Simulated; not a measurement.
# What other settings do to the phonons of GeN (built on the sites of a database entry of SnAs)

Which inputs matter for the phonons of GeN (built on the sites of a database entry of SnAs), and which break the run?

Main program and level: unnamed code; DFT RPBE, scalar-relativistic, plane waves, PAW.

The structure was built from a prototype and need not be the compound's stable phase.

## (1) Set-up

Symmetry: Fm-3m, No. 225, cubic system. The conventional cell has a = 4.520 Å, b = 4.520 Å, c = 4.520 Å, α = 90.00°, β = 90.00°, γ = 90.00°. Nearest to Ge lie 6 N at 2.26 Å. N has 6 Ge at 2.26 Å nearest. Farther neighbours and most contacts between anions are not listed.

## (2) Zone-centre response

The cell comes from relaxations at this level that are not shown. The zone centre comes first: it holds the modes that light can see, as far as symmetry allows. No field response is asked, since the mesh shows no gap.

File input.yaml:

```yaml
crystal:
  lattice:
    - [0.0, 2.2600334388, 2.2600334388]
    - [2.2600334388, 0.0, 2.2600334388]
    - [2.2600334388, 2.2600334388, 0.0]
  atoms:
    - { symbol: Ge, position: [0.0, 0.0, 0.0] }
    - { symbol: "N", position: [0.5, 0.5, 0.5] }
kpoints:
  mp_grid: { grid: [16, 16, 16] }
hamiltonian:
  xc: rpbe
scf:
  occupations: { method: methfessel_paxton, width: 0.15 }
output:
  eigenvalues: true
phonons:
  method: dfpt
```

On the command line:

```console
$ dft run input.yaml --threads 4 --pin off --max-ram 7168MiB --backend cpu --events-out ev --progress --plain --runs-dir out
```

Numbers of over 12 decimals in the logs are rounded to 6 here.

The program printed:

```text
Engine: dft, aarch64-unknown-linux-gnu
Pseudopotentials: kind: paw
Pseudopotential: Ge, paw, valence charge 14, recommended cutoff 420 eV (normal), Ge.paw
Pseudopotential: N, paw, valence charge 5, recommended cutoff 420 eV (normal), N.paw
Functional definition: RPBE
  parameter kappa = 0.804
  parameter beta = 0.066725
  exchange = rpbe_x(kappa = kappa, mu = beta*pi^2/3)
  correlation = pbe_c(beta = beta)
Crystal: 2 atoms, lattice volume = 23.087 Å³
Basis set: ecut = 420 eV, 459 PW (Γ), exchange–correlation on 48×48×48 points (8 copies of the dense FFT grid, shifted against one another)
Bands: 14, of which v1, the nominal top of the filled ones, is band 10 counted from 1 (9 counted from 0)
Symmetry: 48 space group operations
k-points: 349 of 4096 (irreducible under 8 space group operations, time reversal used)
Non-local potential: Ge, projectors of the file, l = 0: 2, l = 1: 2, l = 2: 3, l = 3: 1
Non-local potential: N, projectors of the file, l = 0: 2, l = 1: 2, l = 2: 1
PAW form: soft (Blöchl's): semilocal exchange-correlation on the pseudo side does not see the compensation charge
PAW frozen core: Ge, regenerated for the run's functional, and the local potential with it (the file was generated under x = pbe(κ = 0.804, μ = 0.219515), c = pbe(β = 0.066725))
PAW frozen core: N, regenerated for the run's functional, and the local potential with it (the file was generated under x = pbe(κ = 0.804, μ = 0.219515), c = pbe(β = 0.066725))
PAW one-centre angular grid: Ge, 590 points (default); XC on 64 Gauss nodes
PAW one-centre angular grid: N, 110 points (default); XC on 64 Gauss nodes
Initial density: superposition of atomic densities (neutral atoms: chi_scale 0, normalization atom), corrected by the library's trained network
Initial wavefunctions: pseudopotential atomic-orbital guess
Functional: x = rpbe, c = pbe(β = 0.066725)
SCF iter   1: F=—  HF=-4684.787280 eV  |F-HF|=—  |Δ(HF+E_count)|=         —  Δρ=3.61e-3  dr2=1.40e-3  ethr=1.77e-3  ⟨swp⟩=5.0  Hψ=22712  notcnv=0
preconditioner: auto → none  [metal: Δε(μ)=0.074 eV  Ē_g=22.971 eV  σ=0.150 eV  W_gap=0.40  n_scr=8 (ndim 8)  ℏωp=33.7 eV  f_vac=0.000  D(μ)=0.67/eV (n_scr^D=0)  sad-step TF]
SCF iter   2: F=—  HF=-4684.786710 eV  |F-HF|=—  |Δ(HF+E_count)|=   5.70e-4  S|Δr|=    0.00e0  Δρ=1.93e-3  dr2=4.38e-4  ethr=7.37e-6  ⟨swp⟩=2.0  Hψ=10812  notcnv=0
SCF iter   3: F=—  HF=-4684.786668 eV  |F-HF|=—  |Δ(HF+E_count)|=   4.23e-5  S|Δr|=    0.00e0  Δρ=6.45e-4  dr2=4.60e-5  ethr=2.30e-6  ⟨swp⟩=2.7  Hψ=8267  notcnv=0
SCF iter   4: F=—  HF=-4684.786677 eV  |F-HF|=—  |Δ(HF+E_count)|=   9.16e-6  S|Δr|=    0.00e0  Δρ=8.80e-5  dr2=6.42e-7  ethr=2.42e-7  ⟨swp⟩=2.0  Hψ=6440  notcnv=0
SCF iter   5: F=—  HF=-4684.786679 eV  |F-HF|=—  |Δ(HF+E_count)|=   1.27e-6  S|Δr|=    0.00e0  Δρ=1.46e-5  dr2=2.54e-8  ethr=3.38e-9  ⟨swp⟩=2.0  Hψ=8215  notcnv=0
SCF iter   6: F=—  HF=-4684.786679 eV  |F-HF|=—  |Δ(HF+E_count)|=   1.10e-8  S|Δr|=    0.00e0  Δρ=2.63e-6  dr2=9.04e-10  ethr=1.34e-10  ⟨swp⟩=2.0  Hψ=8161  notcnv=0
SCF iter   7: F=-4684.786679 eV  HF=-4684.786679 eV  |F-HF|=9.09e-13  |Δ(HF+E_count)|=  3.42e-10  S|Δr|=    0.00e0  Δρ=1.03e-7  dr2=1.34e-12  ethr=1.00e-12  ⟨swp⟩=3.7  Hψ=21934  notcnv=0
SCF 1 converged in 7 iterations: F = -4684.786679 eV  dr2 = 1.34e-12
  greatest PAW one-centre occupation: 0.999 electrons in one spin orbital (limit 2), on the Ge atom at site 0 (counted from 0), in its partial waves of l = 2
DFPT response loops at Γ: preconditioner auto → Kerker (q_TF=auto, 2.641 Å⁻¹) (partly filled bands, converged f_vac=0.000); β = 1.00, the filter's whole step (`scf.mixing.beta` (0.50) is not read by the response loops under this deck's `scf.mixing.preconditioner`; to damp them name `kerker` or `kerker_dos`, under which they read `scf.mixing.beta`, and type it under 1.00, their step now; both keys bind the ground state too); Broyden in place of MSR1
SCF converged after 7 iterations
Stability not checked: this state was not tested for a lower state beside it, because cold or Methfessel-Paxton smearing, or corrected tetrahedra, fill the levels in a way that the test cannot read (fill_not_monotonic; see scf.lower_state_search)
Free energy (F): -4684.786679 eV
Harris-Foulkes:  -4684.786679 eV  (|F-HF|=9.09e-13)
Internal energy: -4684.786755 eV  (E = F + TS)
E sigma→0 (E₀):  -4684.786698 eV
Entropy (-TS):   0.000076 eV (0.038 meV/atom)
Fermi energy:    12.947348 eV
Step filling:    the computed levels leave a gap of 0.0000 eV = 0.0 smearing widths at the electron count; against every level under it full and every level over it empty, smearing changes F+E_penalty+E_count by +0.161 meV and its σ→0 estimate by +0.142 meV
--- Per-component energies (eV) ---
  E_band       = -76.856525
  E_kinetic    = 237.405077
  E_local      = -2169.610568  (includes V_loc(G=0)·N_el)
  E_nonlocal   = 461.307492
  E_hartree    = 929.140624
  E_xc         = -135.336452
  E_vxc        = -140.177309  (∫ρ·V_xc dr)
  E_paw        = -2150.512350  (= ΣΔE_a)
  E_vpaw       = -324.062719  (= ΣTr[D̂ρ^β])
  E_aug_tail   = 0.000248  (compensation charges beyond the density's cutoff)
  E_ewald      = -1856.980627
  E_core_change = -0.200197  (= ΣΔE_core)
  E_smearing   = 0.000076  (= −TS)
  E_closure    = -0.000000  (closes the sum)
  Σ components = -4684.786679   (vs F -4684.786679, Δ=0.00e0)
--- Band table (eV; the first three rows and the last of 349) ---
  k-point 0: bands = [... 6 lower, 9.3116, 10.2557, 10.2557, 10.2557, 21.4761, 21.4761, 21.4761, 23.3325]
  k-point 1: bands = [... 6 lower, 8.6088, 10.2544, 10.2544, 10.8743, 20.8530, 21.1156, 21.1156, 23.2875]
  k-point 2: bands = [... 6 lower, 7.5236, 10.2523, 10.2523, 11.7025, 19.6786, 20.3273, 20.3273, 23.1812]
  k-point 348: bands = [... 6 lower, 4.8146, 5.9356, 5.9356, 13.1105, 17.0820, 19.3062, 19.3062, 25.6037]
--- Phonons (Γ-DFPT): 2 representative perturbations + reference, on 349 of 4096 k-points (Σ response iterations 7) ---
  k mesh reduced under 8 symmetry operations, with k and −k counted as one. Each operation leaves every solved perturbation unchanged. A smaller set is not used because it would not reduce the number of displacements times k-points to solve
  ASR residual: 6.111e-5 → 0.000e0 eV/Å²; symmetrization residual: 3.333e-6 eV/Å²
  ASR residual per site (eV/Å²): 4.26e-6 6.11e-5
  Γ frequencies (cm⁻¹): -214.93 -214.93 -214.93 0.00 0.00 0.00
  non-analytic LO–TO correction: not included (Born effective charges unavailable; polar crystals: no LO–TO splitting at Γ)
```

The job ended after 9.8 s (4 threads of Arm Neoverse V1, shared host; peak memory 0.62 GiB).

The column dr2 measures how far the density is from self-consistency, as an energy; F and HF (Harris–Foulkes) agree once it is small.

Numbers from this step:

- volume per atom: 11.54 Å³
- gap on the k-mesh: 0 eV
- sum-rule residual before enforcement: 6.11e-5 eV/Å²
- point group: m-3m
- highest optical mode at the zone centre (no LO-TO term): -214.9 cm⁻¹
- lowest optical zone-centre mode: -214.9 cm⁻¹

Patterns of degenerate modes are one choice out of their space. The modes at Γ (shares of kinetic energy by element, %) (negative means imaginary):

```
mode  frequency (cm⁻¹)  symmetry  Ge %  N %
   1            -214.9       T1u    16   84
   2            -214.9       T1u    16   84
   3            -214.9       T1u    16   84
   4               0.0  acoustic    84   16
   5               0.0  acoustic    84   16
   6               0.0  acoustic    84   16
```

Displacements in mode 3 (-214.9 cm⁻¹), the largest set to 1:
```
Ge1  0.00  0.00 -0.19
N2   0.00  0.00  1.00
```

Before it was imposed, the acoustic sum rule was missed by 6.1e-5 eV/Å². Small misses are needed for a sound result but don't prove that mesh and cutoff are converged. The lowest optical mode is imaginary, 214.9i cm⁻¹, so the energy falls along it.

## (3) Phonons on a q mesh

Stability and thermal properties need the whole zone. Linear response on a 4×4×4 q mesh gives force constants as far as a supercell of that size would.

input.yaml, as its differences from that of step 2:

```diff
@@ -18 +18,8 @@
   method: dfpt
+  qmesh: [4, 4, 4]
+  temperatures: { t_max: 1000, t_step: 50 }
+  qpath:
+    path:
+      - [[0.0, 0.0, 0.0], [0.5, 0.0, 0.5], [0.625, 0.25, 0.625]]
+      - [[0.375, 0.375, 0.75], [0.0, 0.0, 0.0], [0.5, 0.5, 0.5], [0.5, 0.25, 0.75], [0.5, 0.0, 0.5]]
+    npoints: 10
```

The program printed:

```text
[...]
Crystal: 2 atoms, lattice volume = 23.087 Å³
Basis set: ecut = 420 eV, 459 PW (Γ), exchange–correlation on 48×48×48 points (8 copies of the dense FFT grid, shifted against one another)
Bands: 14, of which v1, the nominal top of the filled ones, is band 10 counted from 1 (9 counted from 0)
Symmetry: 48 space group operations
k-points: 145 of 4096
[...]
SCF iter   1: F=—  HF=-4684.787274 eV  |F-HF|=—  |Δ(HF+E_count)|=         —  Δρ=3.61e-3  dr2=1.40e-3  ethr=1.77e-3  ⟨swp⟩=5.0  Hψ=9420  notcnv=0
[...]
SCF iter   7: F=-4684.786679 eV  HF=-4684.786679 eV  |F-HF|=0.00e0  |Δ(HF+E_count)|=  2.63e-10  S|Δr|=    0.00e0  Δρ=9.00e-8  dr2=1.08e-12  ethr=1.00e-12  ⟨swp⟩=3.8  Hψ=9127  notcnv=0
SCF 1 converged in 7 iterations: F = -4684.786679 eV  dr2 = 1.08e-12
[...]
phonons: the bands overlap, so this run is a metal and interpolates without the dipole-dipole term. If the crystal is really an insulator or semiconductor, its LO-TO splitting is missing
NSCF: frozen V_eff on 145 k-points
[...]
DFPT response loops at q = (0, 0, 0) (fractional): preconditioner auto → Kerker (q_TF=auto, 2.641 Å⁻¹) (partly filled bands, converged f_vac=0.000); β = 1.00, the filter's whole step (`scf.mixing.beta` (0.50) is not read by the response loops under this deck's `scf.mixing.preconditioner`; to damp them name `kerker` or `kerker_dos`, under which they read `scf.mixing.beta`, and type it under 1.00, their step now; both keys bind the ground state too); Broyden in place of MSR1
[...]
SCF converged after 7 iterations
[...]
Free energy (F): -4684.786679 eV
[...]
Internal energy: -4684.786755 eV  (E = F + TS)
E sigma→0 (E₀):  -4684.786698 eV
Entropy (-TS):   0.000076 eV (0.038 meV/atom)
Fermi energy:    12.947348 eV
[...]
--- Band table (eV; the first three rows and the last of 145) ---
  k-point 0: bands = [... 6 lower, 9.3116, 10.2557, 10.2557, 10.2557, 21.4761, 21.4761, 21.4761, 23.3325]
  k-point 1: bands = [... 6 lower, 8.6088, 10.2544, 10.2544, 10.8743, 20.8530, 21.1156, 21.1156, 23.2875]
  k-point 2: bands = [... 6 lower, 7.5236, 10.2523, 10.2523, 11.7025, 19.6786, 20.3273, 20.3273, 23.1812]
  k-point 144: bands = [... 6 lower, 4.8146, 5.9356, 5.9356, 13.1105, 17.0820, 19.3062, 19.3062, 25.6037]
--- Phonons (Γ-DFPT): 2 representative perturbations + reference (Σ response iterations 7) ---
  ASR residual: 5.397e-5 → 0.000e0 eV/Å²; symmetrization residual: 3.280e-6 eV/Å²
  ASR residual per site (eV/Å²): 9.07e-6 5.40e-5
  Γ frequencies (cm⁻¹): -214.93 -214.93 -214.93 0.00 0.00 0.00
--- Phonons (arbitrary-q DFPT): 8 irreducible q on the 4×4×4 mesh ---
  q = [0.0000, 0.0000, 0.0000] (star 1, of the zone-centre solve; hermiticity 3.29e-6, symmetrization 1.41e-12): -214.93 -214.93 -214.93 -0.00 0.00 0.00
  q = [0.0000, 0.0000, 0.2500] (star 8, 2 solved perturbations on 2176 of 4096 k-point pairs; hermiticity 1.25e-6, symmetrization 1.10e-12): -367.43 16.92 16.92 149.20 149.20 206.75
[...]
q = [0.0000, 0.2500, 0.2500] (star 6, 4 solved perturbations in 3616 linear systems a pass and spin channel, the states on 1160 of 4096 k-point pairs; hermiticity 3.81e-7, symmetrization 4.74e-13): -190.35 -190.35 137.68 137.68 156.05 298.27
[...]
sum rule: each row above includes the acoustic sum rule's correction from the zone centre's row sums; it moved no ω² by more than (1.02 cm⁻¹)²
  mesh force constants: q→R imaginary residual 5.45e-18; ASR residual 5.397e-5 → 0.000e0 eV/Å²; symmetrization residual 4.441e-15 eV/Å²
  interpolated dispersion: 62 rows × 6 modes
  density of states and harmonic sums: on the 24×24×24 q-mesh, interpolated from the force constants of a 4×4×4 supercell (no non-analytic term)
  largest difference from the sums on the solved wave vectors: F 7.84e-2 eV, S 9.92e-5 and C_V 2.28e-5 eV/K
  zero-point energy: 0.050185 eV/cell   skipped modes (ω ≤ 0): 740, of them read as no rigid motion or as one in doubt: 737 (1.742e0 modes/cell left out, lowest -374.46 cm⁻¹)   left out of the sums: 2.90e-1 of the cell's modes: C_V's classical limit lies that fraction below 3 k_B per atom; for a crystal, a wire or a layer, F and S can be off by more, and a phonons.interpolated_qmesh denser along its periods is the remedy for the sampling
```

The job ended after 5.2 min (4 threads; peak memory 3.4 GiB; 20 min of CPU time).

This step gave:

```
sum-rule residual before enforcement                    : 5.40e-5 eV/Å²
lowest frequency on the path                            : -374.6 cm⁻¹
highest frequency on the path or at a solved wavevector : 339 cm⁻¹
lowest mode on the q mesh (acoustic modes at Γ apart)   : -367.4 cm⁻¹
```

Frequencies (cm⁻¹) solved at each irreducible wavevector; negative means imaginary. Frequencies by wavevector, by row:

```
q in reciprocal lattice units  star  mode 1  mode 2  mode 3  mode 4  mode 5  mode 6
                        0 0 0     1  -214.9  -214.9  -214.9       0       0       0
                     0 0 0.25     8  -367.4    16.9    16.9   149.2   149.2   206.8
                     0 0 -0.5     4  -333.2   103.3   103.3     280     280   301.6
                  0 0.25 0.25     6  -190.3  -190.3   137.7   137.7   156.1   298.3
                  0 0.25 -0.5    24  -239.6    63.5    94.2   190.3   238.3   286.1
                 0 0.25 -0.25    12  -171.8  -148.3    90.8   211.2   253.1   302.4
                  0 -0.5 -0.5     3  -174.1  -174.1    99.4   186.5   186.5   325.2
              0.25 -0.5 -0.25     6   -98.3   -98.3   169.9   191.6   256.5   256.5
```

Symmetry leaves 8 wavevectors to solve. The lowest mode among them, the acoustic zeros apart, lies at q = (0, 0, 0.25) and is imaginary, 367.4i cm⁻¹, so the energy falls along it. Between them the interpolated path dips to 375i cm⁻¹.

(Continued in part 2 of 2.)

[Logs are printed without paths, hosts, clocks, repeated set-up lines and the standing remarks that a program may print on its own settings, such as how far it seeks lower states.]

[Hosts, paths, dates, database ids (printed as entryN), source tags and the programs' standing remarks are cut or masked in the printed files.]
